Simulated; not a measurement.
**Na on W(100): change of the work function**

How does Na on the hollow site change the work function of W(100) as the layer fills?

Program: an electronic-structure code. Level of theory: plane-wave DFT, PBE, built-in PAW. Results are calculated unless marked as measured.

**1. Set-up**

The cell holds 5 atoms: 5 W. Its edges and angles: a = 3.160 Å, b = 3.160 Å, c = 24.320 Å, α = 90.0°, β = 90.0°, γ = 90.0°. Vacuum lies along c.

Coordinates:

```cif
data_structure
_symmetry_space_group_name_H-M 'P 1'
_symmetry_Int_Tables_number 1
_cell_length_a 3.1600
_cell_length_b 3.1600
_cell_length_c 24.3200
_cell_angle_alpha 90.000
_cell_angle_beta 90.000
_cell_angle_gamma 90.000
_cell_volume 242.85
loop_
_atom_site_label
_atom_site_type_symbol
_atom_site_fract_x
_atom_site_fract_y
_atom_site_fract_z
_atom_site_occupancy
W1 W 0.00000 0.00000 0.37007 1
W2 W 0.50000 0.50000 0.43503 1
W3 W 0.00000 0.00000 0.50000 1
W4 W 0.50000 0.50000 0.56497 1
W5 W 0.00000 0.00000 0.62993 1
```

**2. The clean slab**

The bare slab comes first, as the zero from which every change is counted. The two lowest layers are held at bulk places and the upper ones relax. The dipole correction removes the false field that a one-sided slab makes across the periodic vacuum, so each face gets a flat vacuum level of its own.

Contents of input.yaml:

```yaml
crystal:
  lattice:
    - [3.16, 0.0, 0.0]
    - [0.0, 3.16, 0.0]
    - [0.0, 0.0, 24.32]
  atoms:
    - { symbol: W, position: [0.0, 0.0, 0.3700657895] }
    - { symbol: W, position: [0.5, 0.5, 0.4350328947] }
    - { symbol: W, position: [0.0, 0.0, 0.5] }
    - { symbol: W, position: [0.5, 0.5, 0.5649671053] }
    - { symbol: W, position: [0.0, 0.0, 0.6299342105] }
kpoints:
  mp_grid: { grid: [12, 12, 1] }
hamiltonian:
  xc: pbe
scf:
  occupations: { method: fermi_dirac, width: 0.1 }
  convergence: { dr2_threshold: 1.0e-08 }
efield:
  axis: 3
  dipole_correction: true
  ramp_position: 0.97
  ramp_width: 0.06
relax:
  f_tol: 0.02
  max_steps: 60
  constraints: [{ sites: [0, 1] }]
output:
  write_potential: true
  write_density: true
  volumetric_format: npy
```

Run with:

```console
dft run input.yaml --threads 4 --pin off --max-ram 16384MiB --backend cpu --events-out ev --progress --plain --runs-dir out
```

Numbers of over 12 decimals in the logs are rounded to 6 here.

What it wrote:

```text
Engine: dft, aarch64-unknown-linux-gnu
Pseudopotentials: kind: paw
Pseudopotential: W, paw, valence charge 14, recommended cutoff 420 eV (normal), W.paw
Functional definition: PBE
  parameter kappa = 0.804
  parameter beta = 0.066725
  exchange = pbe_x(kappa = kappa, mu = beta*pi^2/3)
  correlation = pbe_c(beta = beta)
Crystal: 5 atoms, lattice volume = 242.850 Å³
Basis set: ecut = 420 eV, 4785 PW (Γ), exchange–correlation on 48×48×360 points (8 copies of the dense FFT grid, shifted against one another)
Bands: 42, of which v1, the nominal top of the filled ones, is band 35 counted from 1 (34 counted from 0)
Symmetry: 8 space group operations
k-points: 28 of 144
Non-local potential: W, projectors of the file, l = 0: 3, l = 1: 2, l = 2: 2, l = 3: 1
PAW form: soft (Blöchl's): semilocal exchange-correlation on the pseudo side does not see the compensation charge
PAW one-centre angular grid: W, 590 points (default); XC on 64 Gauss nodes
Initial density: superposition of atomic densities (neutral atoms: chi_scale 0, normalization atom), corrected by the library's trained network
Initial wavefunctions: pseudopotential atomic-orbital guess
Functional: x = pbe(κ = 0.804, μ = 0.219515), c = pbe(β = 0.066725)
SCF iter   1: F=—  HF=-51918.951096 eV  |F-HF|=—  |Δ(HF+E_count)|=         —  Δρ=5.95e-3  dr2=2.55e-1  ethr=1.77e-3  p=0.000 e·Å  D=6.81e-15 V/Å  ΔV_dip=-0.00 eV  dr2_dipole=1.36e-7  V_vac-E_F(+/−)=4.35/4.35 eV  ⟨swp⟩=8.6  Hψ=5700  notcnv=0
efield: sawtooth ramp at fractional position 0.9700 (set: `efield.ramp_position`, or a place that a band, a saddle search or an elastic batch's reference lends), width 0.0600; the density the first Hamiltonian is built on has a dipole p = 0.000 e·Å; the dipole correction subtracts the counter field D = 6.81e-15 V/Å, which shifts the + side's vacuum level by -0.00 eV against the − side's; the planar-averaged density in the ramp window peaks in size at 1.3e-5 e/Å³
preconditioner: auto → LDOS  [metal: Δε(μ)=0.012 eV  Ē_g=4.218 eV  σ=0.100 eV  W_gap=0.03  n_scr=44 (ndim 8)  ℏωp=13.1 eV  f_vac=0.578  D(μ)=6.08/eV (n_scr^D=36)  β→1.0]
SCF iter   2: F=—  HF=-51918.934199 eV  |F-HF|=—  |Δ(HF+E_count)|=   1.69e-2  Δρ=4.40e-3  dr2=1.09e-1  ethr=3.64e-4  p=0.000 e·Å  D=4.17e-6 V/Å  ΔV_dip=-0.00 eV  dr2_dipole=3.08e-7  V_vac-E_F(+/−)=4.26/4.26 eV  ⟨swp⟩=2.3  Hψ=2028  notcnv=0
SCF iter   3: F=—  HF=-51918.923002 eV  |F-HF|=—  |Δ(HF+E_count)|=   1.12e-2  Δρ=1.09e-3  dr2=7.42e-3  ethr=1.56e-4  p=0.000 e·Å  D=2.29e-6 V/Å  ΔV_dip=-0.00 eV  dr2_dipole=1.82e-8  V_vac-E_F(+/−)=4.26/4.26 eV  ⟨swp⟩=2.0  Hψ=1782  notcnv=0
SCF iter   4: F=—  HF=-51918.923165 eV  |F-HF|=—  |Δ(HF+E_count)|=   1.63e-4  Δρ=3.17e-4  dr2=3.30e-4  ethr=1.06e-5  p=0.000 e·Å  D=1.72e-6 V/Å  ΔV_dip=-0.00 eV  dr2_dipole=1.10e-9  V_vac-E_F(+/−)=4.24/4.24 eV  ⟨swp⟩=2.3  Hψ=1596  notcnv=0
SCF iter   5: F=—  HF=-51918.923261 eV  |F-HF|=—  |Δ(HF+E_count)|=   9.64e-5  Δρ=1.24e-4  dr2=3.15e-5  ethr=4.72e-7  p=0.000 e·Å  D=1.00e-6 V/Å  ΔV_dip=-0.00 eV  dr2_dipole=1.38e-10  V_vac-E_F(+/−)=4.23/4.23 eV  ⟨swp⟩=3.1  Hψ=2006  notcnv=0
SCF iter   6: F=—  HF=-51918.923293 eV  |F-HF|=—  |Δ(HF+E_count)|=   3.16e-5  Δρ=4.17e-5  dr2=4.78e-6  ethr=4.50e-8  p=0.000 e·Å  D=1.96e-7 V/Å  ΔV_dip=-0.00 eV  dr2_dipole=5.97e-16  V_vac-E_F(+/−)=4.23/4.23 eV  ⟨swp⟩=2.6  Hψ=2033  notcnv=0
SCF iter   7: F=—  HF=-51918.923579 eV  |F-HF|=—  |Δ(HF+E_count)|=   2.87e-4  Δρ=1.09e-5  dr2=2.41e-7  ethr=6.83e-9  p=0.000 e·Å  D=5.72e-8 V/Å  ΔV_dip=-0.00 eV  dr2_dipole=9.73e-12  V_vac-E_F(+/−)=4.23/4.23 eV  ⟨swp⟩=3.0  Hψ=2273  notcnv=0
SCF iter   8: F=—  HF=-51918.923580 eV  |F-HF|=—  |Δ(HF+E_count)|=   8.23e-7  Δρ=2.94e-6  dr2=3.54e-8  ethr=3.44e-10  p=-0.000 e·Å  D=-2.19e-9 V/Å  ΔV_dip=0.00 eV  dr2_dipole=1.09e-13  V_vac-E_F(+/−)=4.23/4.23 eV  ⟨swp⟩=3.1  Hψ=2343  notcnv=0
SCF iter   9: F=-51918.923580 eV  HF=-51918.923580 eV  |F-HF|=8.37e-9  |Δ(HF+E_count)|=   5.98e-8  Δρ=8.67e-7  dr2=5.35e-9  ethr=1.43e-11  p=-0.000 e·Å  D=-1.94e-8 V/Å  ΔV_dip=0.00 eV  dr2_dipole=1.47e-12  V_vac-E_F(+/−)=4.23/4.23 eV  ⟨swp⟩=11.4  Hψ=8999  notcnv=0
SCF 1 converged in 9 iterations: F = -51918.923580 eV  dr2 = 5.35e-9
  greatest PAW one-centre occupation: 1.000 electrons in one spin orbital (limit 2), on the W atom at site 0 (counted from 0), in its partial waves of l = 0
relax step   1: F+E_penalty+E_count = -51918.92358024 eV  Δ(F+E_penalty+E_count) = +0.000e0 eV  max|allowed force component| = 1.592e0 eV/Å  Δτ_max = 0.0000 Å  (9 SCF iters, accepted)
Initial density: handed on by an earlier stage of this run
Initial wavefunctions: those handed on with the density
SCF iter   1: F=—  HF=-51918.860680 eV  |F-HF|=—  |Δ(HF+E_count)|=         —  Δρ=1.54e-2  dr2=6.16e0  ethr=3.10e-3  p=-0.000 e·Å  D=-1.58e-7 V/Å  ΔV_dip=0.00 eV  dr2_dipole=1.87e0  V_vac-E_F(+/−)=4.30/4.30 eV  ⟨swp⟩=6.5  Hψ=3751  notcnv=0
efield: sawtooth ramp at fractional position 0.9700 (set: `efield.ramp_position`, or a place that a band, a saddle search or an elastic batch's reference lends), width 0.0600; the density the first Hamiltonian is built on has a dipole p = -0.000 e·Å; the dipole correction subtracts the counter field D = -1.58e-7 V/Å, which shifts the + side's vacuum level by +0.00 eV against the − side's; the planar-averaged density in the ramp window peaks in size at 1.5e-6 e/Å³
preconditioner: auto → LDOS  [metal: Δε(μ)=0.006 eV  Ē_g=4.379 eV  σ=0.100 eV  W_gap=0.01  n_scr=44 (ndim 8)  ℏωp=13.1 eV  f_vac=0.587  D(μ)=5.24/eV (n_scr^D=14)  β→1.0]
SCF iter   2: F=—  HF=-51918.713984 eV  |F-HF|=—  |Δ(HF+E_count)|=   1.47e-1  Δρ=5.16e-3  dr2=4.47e-1  ethr=3.10e-3  p=0.010 e·Å  D=7.11e-3 V/Å  ΔV_dip=-0.17 eV  dr2_dipole=4.53e-2  V_vac-E_F(+/−)=4.02/4.20 eV  ⟨swp⟩=2.5  Hψ=1825  notcnv=0
SCF iter   3: F=—  HF=-51918.691290 eV  |F-HF|=—  |Δ(HF+E_count)|=   2.27e-2  Δρ=2.17e-3  dr2=7.74e-2  ethr=6.38e-4  p=0.001 e·Å  D=9.34e-4 V/Å  ΔV_dip=-0.02 eV  dr2_dipole=4.37e-3  V_vac-E_F(+/−)=4.21/4.23 eV  ⟨swp⟩=2.5  Hψ=1825  notcnv=0
SCF iter   4: F=—  HF=-51918.684666 eV  |F-HF|=—  |Δ(HF+E_count)|=   6.62e-3  Δρ=4.62e-4  dr2=2.96e-3  ethr=1.11e-4  p=0.004 e·Å  D=2.87e-3 V/Å  ΔV_dip=-0.07 eV  dr2_dipole=7.96e-4  V_vac-E_F(+/−)=4.16/4.23 eV  ⟨swp⟩=2.2  Hψ=1741  notcnv=0
SCF iter   5: F=—  HF=-51918.684365 eV  |F-HF|=—  |Δ(HF+E_count)|=   3.01e-4  Δρ=1.49e-4  dr2=1.60e-4  ethr=4.23e-6  p=0.004 e·Å  D=3.15e-3 V/Å  ΔV_dip=-0.08 eV  dr2_dipole=3.00e-6  V_vac-E_F(+/−)=4.15/4.23 eV  ⟨swp⟩=2.4  Hψ=1933  notcnv=0
[...]
SCF iter   6: F=—  HF=-51919.034438 eV  |F-HF|=—  |Δ(HF+E_count)|=   2.45e-6  Δρ=3.86e-5  dr2=9.60e-6  ethr=8.13e-8  p=0.007 e·Å  D=5.01e-3 V/Å  ΔV_dip=-0.12 eV  dr2_dipole=2.38e-6  V_vac-E_F(+/−)=4.13/4.25 eV  ⟨swp⟩=2.0  Hψ=1754  notcnv=0
SCF iter   7: F=—  HF=-51919.034732 eV  |F-HF|=—  |Δ(HF+E_count)|=   2.94e-4  Δρ=1.68e-5  dr2=1.14e-6  ethr=1.37e-8  p=0.006 e·Å  D=4.83e-3 V/Å  ΔV_dip=-0.12 eV  dr2_dipole=2.79e-7  V_vac-E_F(+/−)=4.13/4.25 eV  ⟨swp⟩=2.3  Hψ=1674  notcnv=0
SCF iter   8: F=—  HF=-51919.034732 eV  |F-HF|=—  |Δ(HF+E_count)|=   3.20e-7  Δρ=6.21e-6  dr2=1.03e-7  ethr=1.62e-9  p=0.006 e·Å  D=4.79e-3 V/Å  ΔV_dip=-0.12 eV  dr2_dipole=1.66e-10  V_vac-E_F(+/−)=4.13/4.25 eV  ⟨swp⟩=2.5  Hψ=1992  notcnv=0
SCF iter   9: F=—  HF=-51919.034733 eV  |F-HF|=—  |Δ(HF+E_count)|=   1.32e-7  Δρ=2.55e-6  dr2=3.68e-8  ethr=1.43e-11  p=0.006 e·Å  D=4.77e-3 V/Å  ΔV_dip=-0.12 eV  dr2_dipole=6.24e-10  V_vac-E_F(+/−)=4.13/4.25 eV  ⟨swp⟩=12.2  Hψ=9836  notcnv=0
SCF iter  10: F=-51919.034733 eV  HF=-51919.034733 eV  |F-HF|=8.15e-9  |Δ(HF+E_count)|=   8.21e-9  Δρ=7.82e-7  dr2=2.91e-9  ethr=1.43e-11  p=0.006 e·Å  D=4.77e-3 V/Å  ΔV_dip=-0.12 eV  dr2_dipole=2.47e-11  V_vac-E_F(+/−)=4.13/4.25 eV  ⟨swp⟩=9.2  Hψ=8766  notcnv=0
SCF 3 converged in 10 iterations: F = -51919.034733 eV  dr2 = 2.91e-9
relax step   3: F+E_penalty+E_count = -51919.03473260 eV  Δ(F+E_penalty+E_count) = -1.112e-1 eV  max|allowed force component| = 2.016e-1 eV/Å  Δτ_max = 0.0990 Å  (10 SCF iters, accepted)
SCF iter   1: F=—  HF=-51919.036582 eV  |F-HF|=—  |Δ(HF+E_count)|=         —  Δρ=7.31e-4  dr2=7.74e-3  ethr=3.62e-4  p=0.006 e·Å  D=4.77e-3 V/Å  ΔV_dip=-0.12 eV  dr2_dipole=1.41e-3  V_vac-E_F(+/−)=4.13/4.25 eV  ⟨swp⟩=1.9  Hψ=1723  notcnv=0
efield: sawtooth ramp at fractional position 0.9700 (set: `efield.ramp_position`, or a place that a band, a saddle search or an elastic batch's reference lends), width 0.0600; the density the first Hamiltonian is built on has a dipole p = 0.006 e·Å; the dipole correction subtracts the counter field D = 4.77e-3 V/Å, which shifts the + side's vacuum level by -0.12 eV against the − side's; the planar-averaged density in the ramp window peaks in size at 2.1e-6 e/Å³
preconditioner: auto → LDOS  [metal: Δε(μ)=0.017 eV  Ē_g=4.256 eV  σ=0.100 eV  W_gap=0.04  n_scr=44 (ndim 8)  ℏωp=13.1 eV  f_vac=0.581  D(μ)=6.09/eV (n_scr^D=36)  β→1.0]
SCF iter   2: F=—  HF=-51919.036463 eV  |F-HF|=—  |Δ(HF+E_count)|=   1.19e-4  Δρ=4.41e-4  dr2=2.28e-3  ethr=1.11e-5  p=0.006 e·Å  D=4.44e-3 V/Å  ΔV_dip=-0.11 eV  dr2_dipole=2.62e-5  V_vac-E_F(+/−)=4.14/4.25 eV  ⟨swp⟩=2.0  Hψ=1771  notcnv=0
SCF iter   3: F=—  HF=-51919.036284 eV  |F-HF|=—  |Δ(HF+E_count)|=   1.79e-4  Δρ=1.27e-4  dr2=1.73e-4  ethr=3.26e-6  p=0.006 e·Å  D=4.65e-3 V/Å  ΔV_dip=-0.11 eV  dr2_dipole=2.42e-8  V_vac-E_F(+/−)=4.14/4.25 eV  ⟨swp⟩=2.1  Hψ=1634  notcnv=0
SCF iter   4: F=—  HF=-51919.036259 eV  |F-HF|=—  |Δ(HF+E_count)|=   2.49e-5  Δρ=2.81e-5  dr2=2.75e-6  ethr=2.47e-7  p=0.006 e·Å  D=4.59e-3 V/Å  ΔV_dip=-0.11 eV  dr2_dipole=2.07e-8  V_vac-E_F(+/−)=4.14/4.25 eV  ⟨swp⟩=3.1  Hψ=1945  notcnv=0
SCF iter   5: F=—  HF=-51919.036537 eV  |F-HF|=—  |Δ(HF+E_count)|=   2.78e-4  Δρ=1.20e-5  dr2=5.50e-7  ethr=3.93e-9  p=0.006 e·Å  D=4.56e-3 V/Å  ΔV_dip=-0.11 eV  dr2_dipole=7.15e-9  V_vac-E_F(+/−)=4.14/4.25 eV  ⟨swp⟩=2.9  Hψ=2276  notcnv=0
SCF iter   6: F=—  HF=-51919.036538 eV  |F-HF|=—  |Δ(HF+E_count)|=   4.48e-7  Δρ=5.04e-6  dr2=1.34e-7  ethr=7.85e-10  p=0.006 e·Å  D=4.56e-3 V/Å  ΔV_dip=-0.11 eV  dr2_dipole=2.24e-9  V_vac-E_F(+/−)=4.14/4.25 eV  ⟨swp⟩=2.3  Hψ=1805  notcnv=0
SCF iter   7: F=—  HF=-51919.036538 eV  |F-HF|=—  |Δ(HF+E_count)|=   1.56e-7  Δρ=1.69e-6  dr2=1.86e-8  ethr=1.91e-10  p=0.006 e·Å  D=4.56e-3 V/Å  ΔV_dip=-0.11 eV  dr2_dipole=2.72e-10  V_vac-E_F(+/−)=4.14/4.25 eV  ⟨swp⟩=2.4  Hψ=1669  notcnv=0
SCF iter   8: F=-51919.036538 eV  HF=-51919.036538 eV  |F-HF|=9.17e-10  |Δ(HF+E_count)|=   2.06e-8  Δρ=2.85e-7  dr2=4.76e-10  ethr=1.43e-11  p=0.006 e·Å  D=4.56e-3 V/Å  ΔV_dip=-0.11 eV  dr2_dipole=4.89e-11  V_vac-E_F(+/−)=4.14/4.25 eV  ⟨swp⟩=11.2  Hψ=8810  notcnv=0
SCF 4 converged in 8 iterations: F = -51919.036538 eV  dr2 = 4.76e-10
relax step   4: F+E_penalty+E_count = -51919.03653794 eV  Δ(F+E_penalty+E_count) = -1.805e-3 eV  max|allowed force component| = 1.013e-2 eV/Å  Δτ_max = 0.0132 Å  (8 SCF iters, accepted)
NSCF: frozen V_eff on 28 k-points
the band table was solved once a step of the walk had ended and its energy, with any forces and stress, was formed, with the checks that follow a solve (5706 applications of the Hamiltonian). They found nothing against the state; the energy, forces and stress were not computed again (output.eigenvalues in the input reference)
WARN: The output density's exchange-correlation potential varies sharply where the density is thin. Do not read a vacuum level from v_tot or v_xc, or from such a field of the output density. On a cell that repeats whose density bears no net charge and no dipole along the vacuum's axis use v_es (v_loc + v_h of the components); under efield.dipole_correction with no amplitude use v_es + v_field, which holds any externa [...]
SCF converged after 8 iterations
Free energy (F): -51919.036538 eV
Harris-Foulkes:  -51919.036538 eV  (|F-HF|=9.17e-10)
Internal energy: -51918.841452 eV  (E = F + TS)
E sigma→0 (E₀):  -51918.938995 eV
Entropy (-TS):   -0.195086 eV (-39.017 meV/atom)
Fermi energy:    4.625999 eV
Dipole field:    D = 0.004553 V/Å  (p = 0.006111 e·Å, saw-weighted, corrected)
Work function:   Φ+ = 4.1402 eV   Φ− = 4.2509 eV
Levels:          The Fermi level and band energies are counted from a zero that moves with the ramp; work functions are not
--- Per-component energies (eV) ---
  E_band       = -1645.874117
  E_kinetic    = 2239.392053
  E_local      = -86026.431704  (includes V_loc(G=0)·N_el)
  E_nonlocal   = 8.030762
  E_hartree    = 41971.393780
  E_xc         = -1327.462600
  E_vxc        = -1184.410986  (∫ρ·V_xc dr)
  E_paw        = -42812.968297  (= ΣΔE_a)
  E_vpaw       = -625.239658  (= ΣTr[D̂ρ^β])
  E_aug_tail   = -0.000292  (compensation charges beyond the density's cutoff)
  E_efield     = 0.000014  (sawtooth field / dipole correction)
  E_vefield    = 0.001484  (∫n·V_field dr)
  E_ewald      = 34029.204834
  E_smearing   = -0.195086  (= −TS)
  E_closure    = -0.000000  (closes the sum)
  Σ components = -51919.036538   (vs F -51919.036538, Δ=0.00e0)
--- Forces (eV/Å), atoms counted from 1 ---
  atom   1  W      0.00000000    -0.00000000     1.17619827
  atom   2  W     -0.00000000     0.00000000    -1.16365842
  atom   3  W      0.00000000     0.00000000     0.00643896
  atom   4  W     -0.00000000     0.00000000    -0.00883341
  atom   5  W     -0.00000000     0.00000000    -0.01013391
  max |Σ_I F_I| component: 1.15e-5 eV/Å
--- Band table (eV; the first three rows and the last of 28) ---
  k-point 0: bands = [... 31 lower, 3.9668, 3.9668, 4.2629, 4.3964, 4.5526, 4.7209, 4.7256, 4.7256, ... 3 higher]
  k-point 1: bands = [... 31 lower, 3.9951, 4.0760, 4.0848, 4.3099, 4.4402, 4.6657, 5.2346, 5.2855, ... 3 higher]
  k-point 2: bands = [... 31 lower, 3.8308, 3.8974, 3.9275, 4.0569, 4.7980, 5.0730, 5.4757, 5.6383, ... 3 higher]
  k-point 27: bands = [... 31 lower, 3.6812, 3.6812, 6.3929, 6.3929, 6.4506, 6.5904, 7.0051, 7.0051, ... 3 higher]
--- Relaxed structure (4 steps of the walk, 3 accepted, 0 SCFs on fresh bases) ---
  F+E_penalty+E_count = -51919.03653794 eV   max|allowed force component| = 1.013e-2 eV/Å
  atoms:
    - { symbol: W, position: [0.0, 0.0, 0.3700657895] }
    - { symbol: W, position: [0.500000, 0.500000, 0.435033] }
    - { symbol: W, position: [0, 0, 0.499966] }
    - { symbol: W, position: [0.500000, 0.500000, 0.567590] }
    - { symbol: W, position: [-5.274927382685451e-18, 0, 0.626407] }
```

Elapsed: 23 s, on 4 threads of Arm Neoverse V2, shared host; peak memory 0.63 GiB; 90 s of CPU time.

The steps of the relaxation:

```
step  energy less that of the first step (eV)  largest force component (eV/Å)
   1                                   0.0000                          1.5923
   2                                   0.2389                          2.9711
   3                                  -0.1112                          0.2016
   4                                  -0.1130                          0.0101
```

Relaxation step 2 was tried and not accepted.

The run keeps the 8 symmetry operations that it works with, so distortions that break them were not tested.

The atoms that moved most (Å):

```
atom     dx     dy      dz  length
  W5  0.000  0.000  -0.086   0.086
  W4  0.000  0.000   0.064   0.064
```

This step gave:

- energy at zero smearing: -51918.9390 eV
- work function, upper face: 4.140 eV
- work function, lower face: 4.251 eV
- dipole along the normal: 0.006111 e·Å
- step between the vacuum levels: -0.1107 eV

Running mean over 1.58 Å of the planar mean; the ramp of the sawtooth is left out. Table of electron's electrostatic potential energy less the Fermi level by z:

```
z (Å)  electron's electrostatic potential energy less the Fermi level (eV)
  3.0                                                                 4.25
  3.5                                                                 4.25
  4.0                                                                 4.25
  4.5                                                                 4.25
  5.0                                                                 4.24
  5.5                                                                 4.22
  6.0                                                                 4.16
  6.5                                                                 3.97
  7.0                                                                 3.41
  7.5                                                                 1.68
  8.0                                                                -2.58
  8.5                                                                -8.00
  9.0                                                                -11.3
  9.5                                                                -12.2
 10.0                                                                -12.4
 10.5                                                                -12.5
 11.0                                                                -12.6
 11.5                                                                -12.7
 12.0                                                                -12.6
 12.5                                                                -12.2
 13.0                                                                -12.0
 13.5                                                                -12.4
 14.0                                                                -13.4
 14.5                                                                -13.9
 15.0                                                                -13.0
 15.5                                                                -10.2
 16.0                                                                -5.21
 16.5                                                              -0.0115
 17.0                                                                 2.77
 17.5                                                                 3.68
 18.0                                                                 3.99
 18.5                                                                 4.09
 19.0                                                                 4.12
 19.5                                                                 4.13
 20.0                                                                 4.14
 20.5                                                                 4.14
 21.0                                                                 4.14
```

The relaxation took 4 steps and lowered the energy by 0.11 eV; the largest force on the free atoms ends at 0.010 eV/Å.

The work function of the upper face is 4.14 eV.

(Continued in part 2 of 4.)

[Logs are printed without paths, hosts, clocks, repeated set-up lines and the standing remarks that a program may print on its own settings, such as how far it seeks lower states.]

[Hosts, paths, dates, database ids (printed as entryN), source tags and the programs' standing remarks are cut or masked in the printed files.]

[Maps of the electrostatic potential energy from the program leave out the sawtooth potential of an applied field or a dipole correction, so their vacuum need not be flat; planar profiles and work functions include it.]
